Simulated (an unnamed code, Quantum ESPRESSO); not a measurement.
**ZrO2 (001), fluorite: a film clamped to its substrate**

A thin film takes the in-plane lattice of its substrate and is free along the normal. How do the free axis and the stress follow the misfit? The strained cell has c along the film normal; unstrained it is a = 3.5809 Å, b = 3.5809 Å, c = 5.0642 Å, α = 90.00°, β = 90.00°, γ = 90.00°, with 6 atoms. The symmetry of the cell is held, so distortions that would lower it, which this phase may prefer, aren't tested.

Calculated with the unnamed code, PBEsol, PAW files of the set soft_1, cutoff 600 eV, Fermi–Dirac smearing 0.02 eV, k-mesh 8×8×6, no spin polarisation, no spin-orbit coupling.

Relaxed positions at 0 %:

```
atom       x       y       z
  Zr  0.0000  0.0000  0.0000
  Zr  0.5000  0.5000  0.5000
   O  0.5000  0.0000  0.2500
   O  0.5000  0.0000  0.7500
   O  0.0000  0.5000  0.7500
   O  0.0000  0.5000  0.2500
```

```csv
ε∥ (%),a (Å),c (Å),ε⊥ (%),"σ (GPa, tension positive)"
−3,3.4735,5.1291,1.282,−20.46
−2,3.5093,5.1062,0.829,−13.18
−1,3.5451,5.0845,0.401,−6.37
0,3.5809,5.0642,0.000,0.00
2,3.6526,5.0275,−0.725,11.47
3,3.6884,5.0110,−1.050,16.61
```

**Question.** Fit both responses and give the free strain and the stress at +1 %, a row left out above.

Least squares with y = y0 + y1 ε + y2 ε² (ε in %) gives ε⊥ = 0.000 + (−0.3886) ε + (0.0129) ε² and σ = 0.01 + (6.173) ε + (−0.215) ε² GPa. The linear terms put the ratio of free to applied strain at −0.389 and the biaxial modulus at 617 GPa.

At +1 % the free strain comes out as −0.376 %. The run itself gives −0.375 %, so the estimate misses by 0.001 %, a rounding's worth.

The stress comes out as 5.97 GPa. The run itself gives 5.94 GPa, so the estimate misses by 0.03 GPa; the fitted rows themselves lie up to 0.02 GPa off the law.

For a cubic crystal strained in (001), ε⊥/ε∥ = −R with R = 2C12/C11, the modulus is C11 + C12 − 2C12²/C11 = C11(1 + R/2 − R²/2), so C11 = 552 GPa and C12 = 107 GPa.

The negative ε² term means that the crystal stiffens in compression and softens in tension.

The same fit over all rows at other levels or in other programs gives the strain ratio = −0.388 with PBEsol (Quantum ESPRESSO, PseudoDojo) and −0.388 with PBEsol (Quantum ESPRESSO, GBRV).

Measured cost of this study's runs, whether or not they are used above (PBEsol, ZrO2), on shared hosts:

| program | run | atoms | k-mesh | cutoff | hardware | runs | wall time |
| --- | --- | --- | --- | --- | --- | --- | --- |
| unnamed code | cell relaxation | 3 | 9×9×9 | 600 eV | 4 threads of Arm Neoverse V2 | 1 | 2.4 s |
| unnamed code | cell relaxation and bands | 6 | 8×8×6 | 600 eV | 4 threads of Arm Neoverse V2 | 7 | 8.8 to 15 s each |

[Logs are printed without paths, hosts, clocks, repeated set-up lines and the standing remarks that a program may print on its own settings, such as how far it seeks lower states.]

[This study's Quantum ESPRESSO runs used version 7.5.]
